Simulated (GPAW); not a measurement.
# AlN (P6_3mc): the N K absorption edge, part 3 of 4

Aim: the dependence of the N K near-edge features of AlN (P6_3mc) on volume.

GPAW 26.7.0; X-ray absorption from dipole matrix elements to empty bands, plane-wave PAW PBE.

So far. Step 4 (Spectrum with FCH, N atom 3): The hole costs E(hole) − E(ground) = 396.31 eV, and the lowest empty level of the hole cell on the spectrum's mesh lies at 9.78 eV, which puts the zero at 406.09 eV. One term is added: -7.82 eV, since the hole is spin-paired here and a spin-polarised one costs that much less in the free atom (computed apart). The photon energy is then 398.27 eV. The functional and the charged cell's background leave an error of a few eV in such absolute values.

The database entry behind the starting cell differs from later determinations by our own check (inner coordinate u about 0.002 short), so it need not match the best structure at ambient conditions.

### 7. Supercell without a hole, the energy reference

Level of this step: plane-wave PAW DFT, PBE, self-consistent field (GPAW).

The cell changes for the next run, so it gets a reference energy of its own.

The cell differs from the one that the last finished run ended in (a 5.754 → 5.814 Å, b 5.754 → 5.814 Å, c 6.099 → 6.163 Å).

scf.py

```python
import numpy as np
from ase import Atoms
from ase.parallel import parprint, paropen
from gpaw import GPAW, PW, FermiDirac, Mixer, MixerDif, setup_paths
from gpaw.test import gen
setup_paths.insert(0, '.')
gen('N', name='nch1s', xcname='PBE', corehole=(1, 0, 0), write_xml=True)
from gpaw.mpi import world
world.barrier()

atoms = Atoms('Al8N8',
    cell=[[-1.5407767, -2.66870353, -4.93068343],
     [1.5407767, 2.66870353, -4.93068343],
     [6.16310681, 0, 0]],
    scaled_positions=[[0.58333333, 0.91666667, 0.16666667],
     [0.08333333, 0.41666667, 0.16666667],
     [0.58333333, 0.91666667, 0.66666667],
     [0.08333333, 0.41666667, 0.66666667],
     [0.66666667, 0.33333333, 0.83333333],
     [0.16666667, 0.83333333, 0.83333333],
     [0.66666667, 0.33333333, 0.33333333],
     [0.16666667, 0.83333333, 0.33333333],
     [0.39333333, 0.72666667, 0.16666667],
     [0.89333333, 0.22666667, 0.16666667],
     [0.39333333, 0.72666667, 0.66666667],
     [0.89333333, 0.22666667, 0.66666667],
     [0.47666667, 0.14333333, 0.83333333],
     [0.97666667, 0.64333333, 0.83333333],
     [0.47666667, 0.14333333, 0.33333333],
     [0.97666667, 0.64333333, 0.33333333]],
    pbc=True)
atoms.calc = calc = GPAW(legacy_gpaw=True, mode=PW(500, force_complex_dtype=True), xc='PBE', setups={8: 'nch1s'},
    kpts={'size': (4, 4, 4), 'gamma': True}, occupations=FermiDirac(0.02),
    charge=0, mixer=Mixer(0.1, 5, 50), maxiter=150,
    convergence={'density': 0.0001, 'eigenstates': 1e-6}, txt='scf.txt')
energy = atoms.get_potential_energy() + calc.get_reference_energy()
ef = calc.get_fermi_level()
out = dict(energy=energy, fermi=ef, forces=atoms.get_forces().tolist())
parprint(f'all-electron energy {energy:.4f} eV, Fermi level {ef:.4f} eV')
ev = np.array([[calc.get_eigenvalues(k, s) for k in range(len(calc.get_ibz_k_points()))] for s in range(calc.get_number_of_spins())])
out['homo'], out['lumo'], out['counts'] = ev[ev < ef].max(), ev[ev > ef].min(), sorted(set((ev < ef).sum((0, 2)).tolist()))
out['filled'] = (ev[:, 0] < ef).sum(1).tolist()
import json
with paropen('out.json', 'w') as f:
    json.dump(out, f)
```

The run is started by

```console
> OMP_NUM_THREADS=1 mpirun -n 4 gpaw python scf.py
```

Numbers of over 12 decimals in the logs are rounded to 6 here.

What it wrote:

```text
Input parameters:
  convergence: {density: 0.0001,
                eigenstates: 1e-06}
  kpts: {gamma: True,
         size: (4, 4, 4)}
  maxiter: 150
  mixer: {backend: pulay,
          beta: 0.1,
          method: separate,
          nmaxold: 5,
          weight: 50}
  mode: {ecut: 500.0,
         force_complex_dtype: True,
         name: pw}
  occupations: {fixmagmom: False,
                name: fermi-dirac,
[...]
--------------------------------
2s(2) :    -0.682897     1.073459
*s    :     0.317103
2p(3) :    -0.260504     0.953429
*p    :     0.739496
*d    :     0.000000
--------------------------------

Diagonalizing with gridspacing h=0.050

state   all-electron     PAW
-------------------------------
2s:      -0.682897    -0.683965
2p:      -0.260504    -0.262602
*d:                    0.047814
*f:                    0.075943
-------------------------------
all-electron energy -64794.9432 eV, Fermi level 7.2396 eV
[key lines of the parts left out:]
Converged after 13 iterations.
Dipole moment: (2.707650, 4.689825, -13.032231) |e|*Ang
Free energy:   -113.784955
Fermi level: 7.23960
```

Wall time 27 s (4 MPI ranks of AMD EPYC 9R14 (Zen 4), shared host); peak memory 0.3 GiB.

Reference energy: -64794.943 eV with the cores included.

### 8. Spectrum with FCH, N atom 3

Shorter bonds are expected to push antibonding states and scattering resonances up, and longer ones down; the cell is scaled to test that.

Changed against the first core-hole run: volume scale from 1 to 0.97.

xas.py

```python
import numpy as np
from ase import Atoms
from ase.parallel import parprint, paropen
from gpaw import GPAW, PW, FermiDirac, Mixer, MixerDif, setup_paths
from gpaw.test import gen
setup_paths.insert(0, '.')
gen('N', name='fch1s', xcname='PBE', corehole=(1, 0, 1), write_xml=True)
from gpaw.mpi import world
world.barrier()

atoms = Atoms('Al8N8',
    cell=[[-1.5407767, -2.66870353, -4.93068343],
     [1.5407767, 2.66870353, -4.93068343],
     [6.16310681, 0, 0]],
    scaled_positions=[[0.58333333, 0.91666667, 0.16666667],
     [0.08333333, 0.41666667, 0.16666667],
     [0.58333333, 0.91666667, 0.66666667],
     [0.08333333, 0.41666667, 0.66666667],
     [0.66666667, 0.33333333, 0.83333333],
     [0.16666667, 0.83333333, 0.83333333],
     [0.66666667, 0.33333333, 0.33333333],
     [0.16666667, 0.83333333, 0.33333333],
     [0.39333333, 0.72666667, 0.16666667],
     [0.89333333, 0.22666667, 0.16666667],
     [0.39333333, 0.72666667, 0.66666667],
     [0.89333333, 0.22666667, 0.66666667],
     [0.47666667, 0.14333333, 0.83333333],
     [0.97666667, 0.64333333, 0.83333333],
     [0.47666667, 0.14333333, 0.33333333],
     [0.97666667, 0.64333333, 0.33333333]],
    pbc=True)
atoms.calc = calc = GPAW(legacy_gpaw=True, mode=PW(500, force_complex_dtype=True), xc='PBE', setups={8: 'fch1s'},
    kpts={'size': (4, 4, 4), 'gamma': True}, occupations=FermiDirac(0.02),
    charge=0, mixer=Mixer(0.1, 5, 50), maxiter=150,
    convergence={'density': 0.0001, 'eigenstates': 1e-6}, txt='scf.txt')
energy = atoms.get_potential_energy() + calc.get_reference_energy()
ef = calc.get_fermi_level()
out = dict(energy=energy, fermi=ef, forces=atoms.get_forces().tolist())
parprint(f'all-electron energy {energy:.4f} eV, Fermi level {ef:.4f} eV')
ev = np.array([[calc.get_eigenvalues(k, s) for k in range(len(calc.get_ibz_k_points()))] for s in range(calc.get_number_of_spins())])
out['homo'], out['lumo'], out['counts'] = ev[ev < ef].max(), ev[ev > ef].min(), sorted(set((ev < ef).sum((0, 2)).tolist()))
out['filled'] = (ev[:, 0] < ef).sum(1).tolist()

from ase.units import Ha
from gpaw.xas import dipole_matrix_elements
nb = int(calc.get_number_of_electrons() / 2) + 99
top, nb = nb, nb + 8 + nb // 12
nscf = calc.fixed_density(kpts={'size': (5, 5, 5), 'gamma': True}, nbands=nb,
    convergence={'bands': top, 'eigenstates': 5e-3}, maxiter=60, txt='nscf.txt')
cell = atoms.cell.array
ops = [cell.T @ U.T @ np.linalg.inv(cell.T) for U in nscf.wfs.kd.symmetry.op_scc]
filled = [32]  # bands filled in the ground state, by spin
E = np.arange(-6, 34, 0.1)
fwhm = np.interp(E, [4, 25], [0.9, 3.5])
Y, X, zero, highest = 0, 0, 1e9, 1e9
for spin in range(nscf.get_number_of_spins()):
    wfs = nscf.wfs
    mine = wfs.bd.get_slice()  # this rank's bands
    A = dipole_matrix_elements(wfs.setups[8])
    eps = np.zeros((wfs.kd.nibzkpts, nb))
    d = np.zeros((3, A.shape[1], wfs.kd.nibzkpts, nb), complex)
    for kpt in wfs.kpt_u:
        if kpt.s == spin and 8 in kpt.P_ani:
            eps[kpt.k, mine] = kpt.eps_n * Ha
            d[:, :, kpt.k, mine] = (kpt.weight * wfs.nspins / 2) ** 0.5 * np.inner(A, kpt.P_ani[8])
    world.sum(eps)
    world.sum(d)
    T = np.einsum('amkn,bmkn->abkn', d, d.conj()).real
    T = sum(np.einsum('ai,ijkn,bj->abkn', R, T, R) for R in ops) / len(ops)
    empty = np.ones_like(eps, bool) & (np.arange(nb) >= filled[spin])
    zero, highest = min(zero, eps[empty].min()), min(highest, eps[:, top - 1].min())
    lines = [(eps, T, empty)] if spin == 0 else lines + [(eps, T, empty)]
for eps, T, empty in lines:
    f = np.einsum('aakn->akn', T).reshape(3, -1)
    x = eps.ravel() - zero
    w = np.interp(x, E, fwhm) / 2.35482
    g = np.exp(-0.5 * ((E[:, None] - x) / w) ** 2) / (w * (2 * np.pi) ** 0.5)
    Y = Y + (f * empty.ravel()) @ g.T
    X = X + (f * ~empty.ravel()) @ g.T
out.update(E=E.round(2).tolist(), xas=Y.tolist(), xes=X.tolist(), zero=zero, valid=highest - zero, nk=len(eps), nb=nb)
for i in range(0, len(E), 10):
    parprint(f'{E[i]:7.2f}', *(f'{v:10.3e}' for v in Y[:, i]))
import json
with paropen('out.json', 'w') as f:
    json.dump(out, f)
```

The run is started by

```console
> OMP_NUM_THREADS=1 mpirun -n 4 gpaw python xas.py
```

What it wrote:

```text
Input parameters:
  convergence: {density: 0.0001,
                eigenstates: 1e-06}
  kpts: {gamma: True,
         size: (4, 4, 4)}
  maxiter: 150
  mixer: {backend: pulay,
          beta: 0.1,
          method: separate,
          nmaxold: 5,
          weight: 50}
  mode: {ecut: 500.0,
         force_complex_dtype: True,
         name: pw}
  occupations: {fixmagmom: False,
                name: fermi-dirac,
[...]
*p    :     0.078644
*d    :     0.000000
--------------------------------

Diagonalizing with gridspacing h=0.050

state   all-electron     PAW
-------------------------------
2s:      -1.344151    -1.345632
2p:      -0.921356    -0.925433
*d:                   -0.065555
*f:                   -0.013847
-------------------------------
all-electron energy -64398.9914 eV, Fermi level 6.9542 eV
[...]
32.00  7.110e-05  7.113e-05  5.511e-05
  33.00  5.547e-05  5.565e-05  4.684e-05
[key lines of the parts left out:]
Converged after 17 iterations.
Dipole moment: (2.498319, 5.011146, -13.251049) |e|*Ang
Free energy:   -138.091829
Fermi level: 6.95415
```

The job ended after 97 s (4 MPI ranks; peak memory 0.58 GiB).

| E (eV) | first run | this run |
| --- | --- | --- |
| -2.0 | 0.00 | 0.00 |
| -1.0 | 0.00 | 0.00 |
| 0.0 | 0.02 | 0.02 |
| 1.0 | 0.26 | 0.34 |
| 2.0 | 1.48 | 1.59 |
| 3.0 | 1.61 | 1.49 |
| 4.0 | 1.53 | 1.47 |
| 5.0 | 1.92 | 1.92 |
| 6.0 | 1.88 | 1.78 |
| 7.0 | 1.96 | 1.87 |
| 8.0 | 1.65 | 1.86 |
| 9.0 | 0.85 | 0.95 |
| 10.0 | 0.55 | 0.53 |
| 11.0 | 0.64 | 0.63 |
| 12.0 | 0.61 | 0.63 |
| 13.0 | 0.44 | 0.47 |
| 14.0 | 0.40 | 0.39 |
| 15.0 | 0.46 | 0.45 |
| 16.0 | 0.50 | 0.48 |
| 17.0 | 0.66 | 0.60 |
| 18.0 | 0.93 | 0.87 |
| 19.0 | 1.08 | 1.07 |
| 20.0 | 1.11 | 1.12 |
| 21.0 | 1.16 | 1.16 |
| 22.0 | 1.15 | 1.18 |
| 23.0 | 0.99 | 1.06 |
| 24.0 | 0.79 | 0.86 |
| 25.0 | 0.66 | 0.70 |
| 26.0 | 0.67 | 0.66 |
| 27.0 | 0.75 | 0.73 |

Against the first run the r.m.s. difference is 6 %. The highest intensity below 16 eV goes from 7.3 eV (2.04) to 7.5 eV (2.10).

The photon energy of the zero moves by +0.17 eV.

### 9. Supercell without a hole, the energy reference

The cell changes for the next run, so it gets a reference energy of its own.

The cell differs from the one that the last finished run ended in (a 5.814 → 5.932 Å, b 5.814 → 5.932 Å, c 6.163 → 6.288 Å).

scf.py: that of step 7 with these lines changed.

```diff
@@ -11,5 +11,5 @@
 atoms = Atoms('Al8N8',
-    cell=[[-1.5407767, -2.66870353, -4.93068343],
-     [1.5407767, 2.66870353, -4.93068343],
-     [6.16310681, 0, 0]],
+    cell=[[-1.57191189, -2.72263126, -5.03032004],
+     [1.57191189, 2.72263126, -5.03032004],
+     [6.28764757, 0, 0]],
     scaled_positions=[[0.58333333, 0.91666667, 0.16666667],
```

The run is started by

```console
> OMP_NUM_THREADS=1 mpirun -n 4 gpaw python scf.py
```

What it wrote:

```text
Input parameters:
  convergence: {density: 0.0001,
                eigenstates: 1e-06}
  kpts: {gamma: True,
         size: (4, 4, 4)}
  maxiter: 150
  mixer: {backend: pulay,
          beta: 0.1,
          method: separate,
          nmaxold: 5,
          weight: 50}
  mode: {ecut: 500.0,
         force_complex_dtype: True,
         name: pw}
  occupations: {fixmagmom: False,
                name: fermi-dirac,
[...]
--------------------------------
2s(2) :    -0.682897     1.073459
*s    :     0.317103
2p(3) :    -0.260504     0.953429
*p    :     0.739496
*d    :     0.000000
--------------------------------

Diagonalizing with gridspacing h=0.050

state   all-electron     PAW
-------------------------------
2s:      -0.682897    -0.683965
2p:      -0.260504    -0.262602
*d:                    0.047814
*f:                    0.075943
-------------------------------
all-electron energy -64795.2942 eV, Fermi level 6.6790 eV
[key lines of the parts left out:]
Converged after 13 iterations.
Dipole moment: (2.819933, 4.884294, -13.436644) |e|*Ang
Free energy:   -114.135911
Fermi level: 6.67901
```

Wall time 26 s (4 MPI ranks); peak memory 0.31 GiB; 1.7 min of CPU time.

Reference energy: -64795.294 eV with the cores included.

### 10. Spectrum with FCH, N atom 3

Shorter bonds are expected to push antibonding states and scattering resonances up, and longer ones down; the cell is scaled to test that.

Changed against the first core-hole run: volume scale from 1 to 1.03.

xas.py: that of step 8 with these lines changed.

```diff
@@ -11,5 +11,5 @@
 atoms = Atoms('Al8N8',
-    cell=[[-1.5407767, -2.66870353, -4.93068343],
-     [1.5407767, 2.66870353, -4.93068343],
-     [6.16310681, 0, 0]],
+    cell=[[-1.57191189, -2.72263126, -5.03032004],
+     [1.57191189, 2.72263126, -5.03032004],
+     [6.28764757, 0, 0]],
     scaled_positions=[[0.58333333, 0.91666667, 0.16666667],
@@ -45,3 +45,3 @@
 from gpaw.xas import dipole_matrix_elements
-nb = int(calc.get_number_of_electrons() / 2) + 99
+nb = int(calc.get_number_of_electrons() / 2) + 105
 top, nb = nb, nb + 8 + nb // 12
```

The run is started by

```console
> OMP_NUM_THREADS=1 mpirun -n 4 gpaw python xas.py
```

What it wrote:

```text
Input parameters:
  convergence: {density: 0.0001,
                eigenstates: 1e-06}
  kpts: {gamma: True,
         size: (4, 4, 4)}
  maxiter: 150
  mixer: {backend: pulay,
          beta: 0.1,
          method: separate,
          nmaxold: 5,
          weight: 50}
  mode: {ecut: 500.0,
         force_complex_dtype: True,
         name: pw}
  occupations: {fixmagmom: False,
                name: fermi-dirac,
[...]
*p    :     0.078644
*d    :     0.000000
--------------------------------

Diagonalizing with gridspacing h=0.050

state   all-electron     PAW
-------------------------------
2s:      -1.344151    -1.345632
2p:      -0.921356    -0.925433
*d:                   -0.065555
*f:                   -0.013847
-------------------------------
all-electron energy -64398.6352 eV, Fermi level 6.3912 eV
[...]
32.00  6.420e-05  6.421e-05  5.220e-05
  33.00  5.305e-05  5.320e-05  4.648e-05
[key lines of the parts left out:]
Converged after 16 iterations.
Dipole moment: (2.623705, 5.209342, -13.658727) |e|*Ang
Free energy:   -137.735713
Fermi level: 6.39115
```

Wall time 1.9 min (4 MPI ranks); peak memory 0.61 GiB.

| E (eV) | first run | this run |
| --- | --- | --- |
| -2.0 | 0.00 | 0.00 |
| -1.0 | 0.00 | 0.00 |
| 0.0 | 0.02 | 0.01 |
| 1.0 | 0.26 | 0.22 |
| 2.0 | 1.48 | 1.34 |
| 3.0 | 1.61 | 1.71 |
| 4.0 | 1.53 | 1.59 |
| 5.0 | 1.92 | 1.92 |
| 6.0 | 1.88 | 1.99 |
| 7.0 | 1.96 | 2.00 |
| 8.0 | 1.65 | 1.46 |
| 9.0 | 0.85 | 0.79 |
| 10.0 | 0.55 | 0.57 |
| 11.0 | 0.64 | 0.66 |
| 12.0 | 0.61 | 0.58 |
| 13.0 | 0.44 | 0.42 |
| 14.0 | 0.40 | 0.41 |
| 15.0 | 0.46 | 0.47 |
| 16.0 | 0.50 | 0.52 |
| 17.0 | 0.66 | 0.72 |
| 18.0 | 0.93 | 0.98 |
| 19.0 | 1.08 | 1.08 |
| 20.0 | 1.11 | 1.11 |
| 21.0 | 1.16 | 1.16 |
| 22.0 | 1.15 | 1.11 |
| 23.0 | 0.99 | 0.92 |
| 24.0 | 0.79 | 0.73 |
| 25.0 | 0.66 | 0.65 |
| 26.0 | 0.67 | 0.69 |
| 27.0 | 0.75 | 0.77 |

Against the first run the r.m.s. difference is 6 %. The highest intensity below 16 eV goes from 7.3 eV (2.04) to 7.1 eV (2.01).

The photon energy of the zero moves by -0.16 eV.

### 11. Reference energy of the supercell

The cell changes for the next run, so it gets a reference energy of its own.

The cell differs from the one that the last finished run ended in (a 5.932 → 5.989 Å, b 5.932 → 5.989 Å, c 6.288 → 6.348 Å).

scf.py: that of step 9 with these lines changed.

```diff
@@ -11,5 +11,5 @@
 atoms = Atoms('Al8N8',
-    cell=[[-1.57191189, -2.72263126, -5.03032004],
-     [1.57191189, 2.72263126, -5.03032004],
-     [6.28764757, 0, 0]],
+    cell=[[-1.58702736, -2.74881202, -5.07869147],
+     [1.58702736, 2.74881202, -5.07869147],
+     [6.34810943, 0, 0]],
     scaled_positions=[[0.58333333, 0.91666667, 0.16666667],
```

The run is started by

```console
> OMP_NUM_THREADS=1 mpirun -n 4 gpaw python scf.py
```

What it wrote:

```text
Input parameters:
  convergence: {density: 0.0001,
                eigenstates: 1e-06}
  kpts: {gamma: True,
         size: (4, 4, 4)}
  maxiter: 150
  mixer: {backend: pulay,
          beta: 0.1,
          method: separate,
          nmaxold: 5,
          weight: 50}
  mode: {ecut: 500.0,
         force_complex_dtype: True,
         name: pw}
  occupations: {fixmagmom: False,
                name: fermi-dirac,
[...]
--------------------------------
2s(2) :    -0.682897     1.073459
*s    :     0.317103
2p(3) :    -0.260504     0.953429
*p    :     0.739496
*d    :     0.000000
--------------------------------

Diagonalizing with gridspacing h=0.050

state   all-electron     PAW
-------------------------------
2s:      -0.682897    -0.683965
2p:      -0.260504    -0.262602
*d:                    0.047814
*f:                    0.075943
-------------------------------
all-electron energy -64795.1901 eV, Fermi level 6.3963 eV
[key lines of the parts left out:]
Converged after 14 iterations.
Dipole moment: (2.873087, 4.976428, -13.632288) |e|*Ang
Free energy:   -114.031849
Fermi level: 6.39635
```

Wall time 30 s (4 MPI ranks); peak memory 0.31 GiB; 1.9 min of CPU time.

Reference energy: -64795.190 eV with the cores included.

[end of part 3 of 4]

[Banner, clock and machine lines of the logs are left out without a mark of their own.]

[Logs are printed without paths, hosts, clocks, repeated set-up lines and the standing remarks that a program may print on its own settings, such as how far it seeks lower states.]

[Hosts, paths, dates, database ids (printed as entryN), source tags and the programs' standing remarks are cut or masked in the printed files.]

[Lists of maxima count a maximum above −3 eV only where it reaches 4 % of the highest in the window and stands out from its surroundings by 2 % of it (1.5 % where it reaches 55 %); shoulders and weaker maxima are passed over, and of the rest the first, up to two pre-edge ones and the few strongest are named.]
